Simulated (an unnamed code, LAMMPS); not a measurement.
# Glassy 45P2O5-55ZnO (mol %) (85 atoms): where an added charge goes, part 4 of 5

Does an extra electron or hole in glassy 45P2O5-55ZnO (mol %) (85 atoms) stay spread out, or do the atoms trap it?

unnamed code; Kohn-Sham DFT, PBE, PAW (set soft_1), plane waves.

The cell: 18 P, 11 Zn and 56 O. The quench rate of 500 K/ps far exceeds what a furnace or splat quench reaches. The network of bonds at the start is that of the classical potential that made the cell. Only the Γ point is sampled, in a cell whose shortest periodic width is 11 Å.

So far. Step 6 (An extra electron, atoms relaxed): An extra electron, atoms relaxed: the energy stands 6.12 eV above that of the reference, with a moment of 0.87 μB. Step 7 (An extra electron, levels at the relaxed geometry): An extra electron, levels at the relaxed geometry: the energy stands 6.12 eV above that of the reference, with a moment of 0.87 μB.

## Step 8: Neutral at the geometry of the electron

The neutral cell at the new geometry gives the energy of that geometry without the charge.

Input file input.yaml:

```yaml
crystal:
  lattice:
    - [10.5564, 0.0, 0.0]
    - [0.0, 10.5564, 0.0]
    - [0.0, 0.0, 10.5564]
  atoms:
    [... the 85 atom lines of step 7 ...]
kpoints:
  mp_grid: { grid: [1, 1, 1] }
hamiltonian:
  xc: pbe
  pseudopotentials: { kind: paw, paw: { folder: soft_1 } }
scf:
  occupations: { method: fermi_dirac, width: 0.05 }
output:
  forces: true
  stress: true
  populations: true
  dos:
    method: { smearing: { sigma: 0.08 } }
    de: 0.1
    projected: { site_lists: { O: [O], P: [P], Zn: [Zn] } }
  eigenvalues: true
```

Launch:

```bash
dft run input.yaml --threads 4 --pin off --max-ram 8192MiB --backend cpu --events-out ev --progress --plain --runs-dir out
```

Numbers of over 12 decimals in the logs are rounded to 6 here.

The program printed:

```text
[...]
Crystal: 85 atoms, lattice volume = 1176.380 Å³
Basis set: ecut = 420 eV, 22983 PW (Γ), exchange–correlation on 144×144×144 points (8 copies of the dense FFT grid, shifted against one another)
Bands: 364, of which v1, the nominal top of the filled ones, is band 279 counted from 1 (278 counted from 0)
Symmetry: 1 space group operations
[...]
k-points: 1
[...]
SCF iter   1: F=—  HF=-81957.158860 eV  |F-HF|=—  |Δ(HF+E_count)|=         —  Δρ=1.23e-1  dr2=1.52e2  ethr=3.10e-3  ⟨swp⟩=7.0  Hψ=1626  notcnv=0  defer=73
[...]
SCF iter  13: F=—  HF=-81910.394055 eV  |F-HF|=—  |Δ(HF+E_count)|=   4.37e-7  Δρ=4.27e-6  dr2=2.22e-7  ethr=2.61e-10  ⟨swp⟩=3.0  Hψ=540  notcnv=0  defer=79
SCF iter  14: F=-81910.394055 eV  HF=-81910.394055 eV  |F-HF|=8.57e-8  |Δ(HF+E_count)|=   9.19e-8  Δρ=3.05e-6  dr2=8.06e-8  ethr=1.79e-11  ⟨swp⟩=20.0  Hψ=2741  notcnv=0
SCF 1 converged in 14 iterations: F = -81910.394055 eV  dr2 = 8.06e-8
[...]
SCF converged after 14 iterations
Free energy (F): -81910.394055 eV
[...]
Internal energy: -81910.394055 eV  (E = F + TS)
E sigma→0 (E₀):  -81910.394055 eV
Fermi energy:    4.579977 eV
[...]
Σ components = -81910.394055   (vs F -81910.394055, Δ=0.00e0)
--- Forces (eV/Å), atoms counted from 1 ---
  atom   1  P     -0.11568594     0.05495928    -0.07573118
  atom   2  P     -0.14516676     0.03637313     0.10127461
  atom   3  P      0.14766873    -0.10992482     0.07240561
  atom   4  P      0.00862967    -0.02182685    -0.01821450
[...]
atom  85  O     -0.04053283     0.05637355    -0.03903251
  max |Σ_I F_I| component: 2.31e-5 eV/Å
--- Stress (GPa, compression-positive) ---
       -0.781811       0.353856       0.728998
        0.353857      -1.580399      -0.172135
        0.728997      -0.172134      -2.587134
  P = ⅓ Tr σ = -1.6498 GPa (-16.498 kbar)
--- Band table (eV) ---
[...]
--- Löwdin populations: 85 sites ---
  site symbol       q [e]
     0      P      2.9169
     1      P      2.9368
     2      P      2.9741
[...]
84      O      6.8602
  spilling = 0.014505 (of n_electrons = 558.000000)
```

It took 25 s on 4 threads of Arm Neoverse V1, shared host; peak memory 1.5 GiB; 97 s of CPU time.

Neutral at the geometry of the electron: the energy stands 0.0371 eV above that of the reference.

## Step 9: An extra hole, atoms held

The electron count changes by one with the atoms held: a vertical process, on a uniform background, with spin and a narrow Fermi–Dirac smearing. Its energy against the neutral cell hangs on the program's zero of potential.

Changes to input.yaml since step 8:

```diff
@@ -6,3 +6,4 @@
   atoms:
-    [... the 85 atom lines of step 7 ...]
+    [... the 85 atom lines of step 4 ...]
+total_charge: 1
 kpoints:
@@ -13,3 +14,4 @@
 scf:
-  occupations: { method: fermi_dirac, width: 0.05 }
+  occupations: { method: fermi_dirac, width: 0.01 }
+  lower_state_search: "off"
 output:
@@ -23 +25,7 @@
   eigenvalues: true
+  write_density: true
+  write_potential: true
+  volumetric_format: npy
+magnetization:
+  spin_polarized: true
+  initial_magnetization: 1
```

The program printed:

```text
[...]
Crystal: 85 atoms, lattice volume = 1176.380 Å³
Basis set: ecut = 420 eV, 22983 PW (Γ), exchange–correlation on 144×144×144 points (8 copies of the dense FFT grid, shifted against one another)
Bands: 364, of which v1, the nominal top of the filled ones, is band 279 counted from 1 (278 counted from 0)
Symmetry: 1 space group operations
[...]
k-points: 1
[...]
Starting moments: Σ|m| = 1 μB on 85 of 85 sites
[...]
SCF iter   1: F=—  HF=-81964.004761 eV  |F-HF|=—  |Δ(HF+E_count)|=         —  Δρ=6.42e-2 (↑6.34e-2 ↓6.42e-2)  dr2=1.66e2  dr2_m=2.98e-1  M=1.000 μB ∫|m|=1.053 μB  β_m=1.00  ethr=3.10e-3  ⟨swp⟩=7.0  Hψ=3248  notcnv=0  defer=146
[...]
SCF iter   2: F=—  HF=-81925.962387 eV  |F-HF|=—  |Δ(HF+E_count)|=         —  Δρ=3.42e-2 (↑3.17e-2 ↓3.42e-2)  dr2=4.88e1  dr2_m=3.97e-1  M=0.667 μB ∫|m|=0.839 μB  β_m=0.30  ethr=3.10e-3  ⟨swp⟩=3.0  Hψ=1382  notcnv=0  defer=160
[...]
SCF iter  13: F=—  HF=-81913.283373 eV  |F-HF|=—  |Δ(HF+E_count)|=   7.38e-3  Δρ=3.74e-3 (↑9.68e-4 ↓3.74e-3)  dr2=2.84e-1  dr2_m=4.48e-2  M=0.992 μB ∫|m|=1.086 μB  β_m=0.30  ethr=7.92e-5  ⟨swp⟩=1.5  Hψ=839  notcnv=0  defer=158
[...]
SCF iter  15: F=—  HF=-81913.278320 eV  |F-HF|=—  |Δ(HF+E_count)|=   7.57e-2  Δρ=3.29e-3 (↑8.72e-4 ↓3.29e-3)  dr2=2.43e-1  dr2_m=3.00e-2  M=0.999 μB ∫|m|=1.088 μB  β_m=0.13  ethr=5.10e-5  ⟨swp⟩=4.0  Hψ=1044  notcnv=0  defer=158
[...]
SCF iter  35: F=-81913.272475 eV  HF=-81913.272475 eV  |F-HF|=7.92e-9  |Δ(HF+E_count)|=  3.93e-10  Δρ=6.59e-7 (↑1.73e-7 ↓6.59e-7)  dr2=9.47e-9  dr2_m=9.57e-10  M=1.000 μB ∫|m|=1.112 μB  β_m=0.30  ethr=2.40e-12  ⟨swp⟩=7.0  Hψ=3953  notcnv=0
SCF iter  36: F=-81913.272475 eV  HF=-81913.272475 eV  |F-HF|=3.33e-9  |Δ(HF+E_count)|=  2.62e-10  Δρ=4.56e-7 (↑1.34e-7 ↓4.56e-7)  dr2=4.24e-9  dr2_m=5.11e-10  M=1.000 μB ∫|m|=1.112 μB  ethr=1.70e-12  ⟨swp⟩=6.0  Hψ=3640  notcnv=0
SCF 1 converged in 36 iterations: F = -81913.272475 eV  dr2 = 4.24e-9
[...]
SCF converged after 36 iterations
Magnetization: 1.0000 μB (279.0000 up, 278.0000 down)
Absolute magnetization: 1.1126 μB (∫|ρ↑−ρ↓|, with the PAW one-centre terms)
[...]
Per-site moments (μB) at R_I (Å): [(1.320014962264489e-5, 0.610952), (2.5459337353630613e-6, 0.604860), (-0.00130939, 0.612526), (-0.00202173, 0.623584), (-3.192655147637376e-5, 0.614045), [...]
Free energy (F): -81913.272475 eV
[...]
Internal energy: -81913.257304 eV  (E = F + TS)
E sigma→0 (E₀):  -81913.264889 eV
Entropy (-TS):   -0.015170 eV (-0.178 meV/atom)
Fermi energy:    2.693617 eV
[...]
Σ components = -81913.272475   (vs F -81913.272475, Δ=0.00e0)
--- Forces (eV/Å), atoms counted from 1 ---
  atom   1  P     -0.05088282    -0.30436828    -0.09743992
  atom   2  P     -0.03209033    -0.07531655     0.05358736
  atom   3  P      0.03624557     0.86541961     0.30397418
  atom   4  P     -0.56332729    -0.35006305     0.29140115
[...]
atom  85  O      0.01987713     0.03411130     0.10491673
  max |Σ_I F_I| component: 2.54e-5 eV/Å
--- Stress (GPa, compression-positive) ---
       -0.156669       0.234785       0.625453
        0.234786      -1.008854      -0.106060
        0.625453      -0.106059      -1.992337
  P = ⅓ Tr σ = -1.0526 GPa (-10.526 kbar)
--- Band table (eV) ---
[...]
--- Löwdin populations: 85 sites ---
  site symbol       q [e]    m [muB]
     0      P      2.9115    -0.0001
     1      P      2.9284    -0.0001
     2      P      2.9554    -0.0086
[...]
84      O      6.8550     0.0044
  spilling = 0.014434 (of n_electrons = 557.000000)
```

Elapsed: 88 s, on 4 threads; peak memory 2.4 GiB; 5.8 min of CPU time.

An extra hole, atoms held: the energy stands 2.84 eV below that of the reference, with a moment of 1.00 μB.

The levels nearest the highest filled one (over half full), pooled over k-points and spins:

```
level less the highest filled one (eV)  occupation
                                -0.115           1
                                -0.113           1
                               -0.0231        0.95
                                     0       0.653
                                0.0105       0.397
                                  3.48           0
                                  3.49           0
                                  4.63           0
```

Spin density in the ab plane at fractional z = 0.112, with atoms of P and Zn and O within 0.2 Å of it.

Ten even steps from '_' (0.00 e/Å³) to '@' (0.14 e/Å³), each cell a mean:
```
____________________________________________________________
____________________________________________________________
____________________________________________________________
____________________________________________________________
____________________________________________________________
____________________________________________________________
____________________________________________________________
______________________________....__________________________
______________________________..____________________________
____________________________________________________________
____________________________________________________________
____________________________________________________________
____________....____________________________________________
____________::--____________________________________________
____________..--..__________________________________________
____________..::..________..________________________________
______________________________________..::__________________
____________________________________..++@@::________________
______________________________________..**%%::______________
________________________________________::==..______________
____________________________________________________________
____________________________________________________________
____________________________________________________________
____________________________________________________________
```
Columns run along a (10.6 Å), rows up along b (10.6 Å). Atoms in or near the plane, at fractional coordinates: P at (0.87, 0.94), P at (0.10, 0.76), Zn at (0.52, 0.66), O at (0.97, 0.32), O at (0.98, 0.85), O at (0.91, 0.08), O at (0.68, 0.23), O at (0.42, 0.83).

## Step 10: An extra hole, atoms relaxed

The atoms now respond to the charge; the energy gained comes from screening by the atoms, from trapping if the charge localises, and from any strain left in the reference.

input.yaml, the sections that differ from step 9:

```yaml
output:
  forces: true
relax:
  f_tol: 0.05
  max_steps: 90
# crystal, total_charge, kpoints, hamiltonian, scf, magnetization: as in step 9
```

The program printed:

```text
[...]
Crystal: 85 atoms, lattice volume = 1176.380 Å³
Basis set: ecut = 420 eV, 22983 PW (Γ), exchange–correlation on 144×144×144 points (8 copies of the dense FFT grid, shifted against one another)
Bands: 364, of which v1, the nominal top of the filled ones, is band 279 counted from 1 (278 counted from 0)
Symmetry: 1 space group operations
[...]
k-points: 1
[...]
Starting moments: Σ|m| = 1 μB on 85 of 85 sites
[...]
SCF iter   1: F=—  HF=-81964.004762 eV  |F-HF|=—  |Δ(HF+E_count)|=         —  Δρ=6.42e-2 (↑6.34e-2 ↓6.42e-2)  dr2=1.66e2  dr2_m=2.98e-1  M=1.000 μB ∫|m|=1.053 μB  β_m=1.00  ethr=3.10e-3  ⟨swp⟩=7.0  Hψ=3248  notcnv=0  defer=146
[...]
SCF iter   2: F=—  HF=-81925.962386 eV  |F-HF|=—  |Δ(HF+E_count)|=         —  Δρ=3.42e-2 (↑3.17e-2 ↓3.42e-2)  dr2=4.88e1  dr2_m=3.97e-1  M=0.667 μB ∫|m|=0.839 μB  β_m=0.30  ethr=3.10e-3  ⟨swp⟩=3.0  Hψ=1382  notcnv=0  defer=160
[...]
SCF iter  13: F=—  HF=-81913.283374 eV  |F-HF|=—  |Δ(HF+E_count)|=   7.37e-3  Δρ=3.74e-3 (↑9.68e-4 ↓3.74e-3)  dr2=2.84e-1  dr2_m=4.48e-2  M=0.992 μB ∫|m|=1.086 μB  β_m=0.30  ethr=7.92e-5  ⟨swp⟩=1.5  Hψ=839  notcnv=0  defer=158
[...]
SCF iter  15: F=—  HF=-81913.278307 eV  |F-HF|=—  |Δ(HF+E_count)|=   7.58e-2  Δρ=3.29e-3 (↑8.72e-4 ↓3.29e-3)  dr2=2.43e-1  dr2_m=3.00e-2  M=0.999 μB ∫|m|=1.088 μB  β_m=0.13  ethr=5.10e-5  ⟨swp⟩=4.0  Hψ=1044  notcnv=0  defer=158
[...]
SCF iter  29: F=-81913.272469 eV  HF=-81913.272475 eV  |F-HF|=5.59e-6  |Δ(HF+E_count)|=   2.03e-6  Δρ=1.65e-5 (↑2.13e-6 ↓1.65e-5)  dr2=6.45e-6  dr2_m=7.22e-7  M=1.000 μB ∫|m|=1.112 μB  β_m=0.29  ethr=6.06e-9  ⟨swp⟩=1.5  Hψ=1364  notcnv=0
SCF iter  30: F=-81913.272473 eV  HF=-81913.272475 eV  |F-HF|=1.26e-6  |Δ(HF+E_count)|=   6.45e-8  Δρ=8.71e-6 (↑8.55e-7 ↓8.71e-6)  dr2=1.50e-6  dr2_m=2.01e-7  M=1.000 μB ∫|m|=1.112 μB  ethr=1.16e-9  ⟨swp⟩=1.5  Hψ=1308  notcnv=0
SCF 1 converged in 30 iterations: F = -81913.272473 eV  dr2 = 1.50e-6
[...]
relax step   1: F+E_penalty+E_count = -81913.27247331 eV  Δ(F+E_penalty+E_count) = +0.000e0 eV  max|allowed force component| = 8.666e-1 eV/Å  Δτ_max = 0.0000 Å  (30 SCF iters, dr2 threshold 6.25e-5 eV, accepted)
[... from here on, the SCF cycles and remarks between the steps are left out ...]
relax step   2: F+E_penalty+E_count = -81913.31526559 eV  Δ(F+E_penalty+E_count) = -4.279e-2 eV  max|allowed force component| = 6.430e-1 eV/Å  Δτ_max = 0.0164 Å  (13 SCF iters, dr2 threshold 4.69e-5 eV, accepted)
relax step   3: F+E_penalty+E_count = -81913.37675797 eV  Δ(F+E_penalty+E_count) = -6.149e-2 eV  max|allowed force component| = 1.882e-1 eV/Å  Δτ_max = 0.0735 Å  (17 SCF iters, dr2 threshold 2.58e-5 eV, accepted)
relax step   4: F+E_penalty+E_count = -81913.38771779 eV  Δ(F+E_penalty+E_count) = -1.096e-2 eV  max|allowed force component| = 1.444e-1 eV/Å  Δτ_max = 0.0266 Å  (16 SCF iters, dr2 threshold 3.03e-6 eV, accepted)
relax step   5: F+E_penalty+E_count = -81913.40227245 eV  Δ(F+E_penalty+E_count) = -1.455e-2 eV  max|allowed force component| = 1.187e-1 eV/Å  Δτ_max = 0.0400 Å  (19 SCF iters, accepted)
relax step   6: F+E_penalty+E_count = -81913.41552293 eV  Δ(F+E_penalty+E_count) = -1.325e-2 eV  max|allowed force component| = 2.443e-1 eV/Å  Δτ_max = 0.1449 Å  (15 SCF iters, dr2 threshold 8.30e-6 eV, accepted)
relax step   7: F+E_penalty+E_count = -81913.42677241 eV  Δ(F+E_penalty+E_count) = -1.125e-2 eV  max|allowed force component| = 8.720e-2 eV/Å  Δτ_max = 0.0474 Å  (12 SCF iters, dr2 threshold 4.03e-5 eV, accepted)
relax step   8: F+E_penalty+E_count = -81913.37080932 eV  Δ(F+E_penalty+E_count) = +5.596e-2 eV  max|allowed force component| = 3.408e-1 eV/Å  Δτ_max = 0.2000 Å  (21 SCF iters, rejected (line search))
relax step   9: F+E_penalty+E_count = -81913.43916991 eV  Δ(F+E_penalty+E_count) = -1.240e-2 eV  max|allowed force component| = 8.522e-2 eV/Å  Δτ_max = 0.0880 Å  (18 SCF iters, accepted)
relax step  10: F+E_penalty+E_count = -81913.43956550 eV  Δ(F+E_penalty+E_count) = -3.956e-4 eV  max|allowed force component| = 8.987e-2 eV/Å  Δτ_max = 0.0266 Å  (17 SCF iters, accepted)
relax step  11: F+E_penalty+E_count = -81913.35793455 eV  Δ(F+E_penalty+E_count) = +8.163e-2 eV  max|allowed force component| = 3.992e-1 eV/Å  Δτ_max = 0.1394 Å  (15 SCF iters, dr2 threshold 7.71e-6 eV, rejected (line search))
relax step  12: F+E_penalty+E_count = -81913.44585061 eV  Δ(F+E_penalty+E_count) = -6.285e-3 eV  max|allowed force component| = 4.966e-2 eV/Å  Δτ_max = 0.0326 Å  (18 SCF iters, accepted)
SCF converged after 18 iterations
Magnetization: 1.0000 μB (279.0000 up, 278.0000 down)
Absolute magnetization: 1.1292 μB (∫|ρ↑−ρ↓|, with the PAW one-centre terms)
[...]
Per-site moments (μB) at R_I (Å): [(9.804708181138193e-5, 0.616132), (-2.1867153437643172e-6, 0.605160), (-0.000993884, 0.614884), (-0.00265145, 0.625325), (-6.118819218866651e-5, 0.613595), [...]
Free energy (F): -81913.445851 eV
[...]
Internal energy: -81913.442429 eV  (E = F + TS)
E sigma→0 (E₀):  -81913.444140 eV
Entropy (-TS):   -0.003422 eV (-0.040 meV/atom)
Fermi energy:    2.909714 eV
[...]
Σ components = -81913.445851   (vs F -81913.445851, Δ=0.00e0)
--- Forces (eV/Å), atoms counted from 1 ---
  atom   1  P      0.01895121    -0.01034654    -0.01257276
  atom   2  P     -0.00965586     0.00492499     0.00718908
  atom   3  P      0.00757616     0.02109280     0.00396158
  atom   4  P      0.01179396    -0.00365717     0.00252206
[...]
atom  85  O     -0.00782438     0.01338133    -0.01151673
  max |Σ_I F_I| component: 1.22e-5 eV/Å
--- Relaxed structure (12 steps of the walk, 10 accepted, 0 SCFs on fresh bases) ---
  F+E_penalty+E_count = -81913.44585061 eV   max|allowed force component| = 4.966e-2 eV/Å
  atoms:
    - { symbol: P, position: [0.700731, 0.00665604, 0.884104] }
    - { symbol: P, position: [0.713294, 0.859444, 0.372122] }
    - { symbol: P, position: [0.131796, 0.109740, 0.927020] }
    - { symbol: P, position: [0.641961, 0.254933, 0.261008] }
[...]
- { symbol: O, position: [0.439228, 0.054727, 0.694469] }
```

Elapsed: 7.1 min, on 4 threads; peak memory 2.4 GiB.

The relaxation converged after 12 steps, 0.173 eV below its start, with a largest force component of 0.050 eV/Å.

An extra hole, atoms relaxed: the energy stands 3.01 eV below that of the reference, with a moment of 1.00 μB.

## Step 11: An extra hole, levels at the relaxed geometry

A single point at the new geometry gives levels and spin density.

Input and log are left out; they have the form of those shown for this kind of step.

Run time: 76 s. Hardware: 4 threads of Arm Neoverse V1, shared host; peak memory 2.4 GiB.

An extra hole, levels at the relaxed geometry: the energy stands 3.01 eV below that of the reference, with a moment of 1.00 μB.

A closer look about O64, which holds the most spin: 14 atoms, nearest first, numbered in the order of the input, with positions taken from that point.

```
atom      x      y      z  distance (Å)  Löwdin charge (e)  moment (μB)
 O64   0.00   0.00   0.00          0.00              -0.81         0.11
  P4  -0.47   0.06   1.45          1.52               2.11         0.00
Zn27  -0.68   0.53  -1.77          1.97               1.56         0.04
 O66   0.54  -0.71   2.30          2.46              -0.84         0.07
 O53  -1.81  -0.96   1.46          2.52              -0.68         0.00
 O32  -0.90   1.41   1.96          2.58              -0.85         0.04
 O40  -2.48   0.77  -0.77          2.71              -0.82         0.09
 O30   0.53  -1.12  -2.48          2.77              -0.83         0.00
 O61   2.34  -1.74  -0.16          2.92              -0.68         0.00
 O56   0.86   1.97  -2.10          3.00              -0.96         0.01
 O31   3.03   0.75   0.00          3.12              -0.91         0.00
 P12   3.47  -0.68   0.46          3.56               2.06         0.00
Zn23   2.71   1.25  -1.98          3.58               1.52         0.00
  P1   0.15  -2.56  -2.53          3.61               2.11         0.00
```

The distance from O64 to Zn27 changes most, from 1.94 Å in the neutral cell to 1.97 Å.

The levels nearest the highest filled one (over half full), pooled over k-points and spins:

| level less the highest filled one (eV) | occupation |
| --- | --- |
| -0.144 | 1 |
| -0.122 | 1 |
| -0.0491 | 1 |
| 0 | 0.96 |
| 0.0633 | 0.041 |
| 3.28 | 0 |
| 3.28 | 0 |
| 4.34 | 0 |

(Continued in part 5 of 5.)

[Logs are printed without paths, hosts, clocks, repeated set-up lines and the standing remarks that a program may print on its own settings, such as how far it seeks lower states.]

[Hosts, paths, dates, database ids (printed as entryN), source tags and the programs' standing remarks are cut or masked in the printed files.]
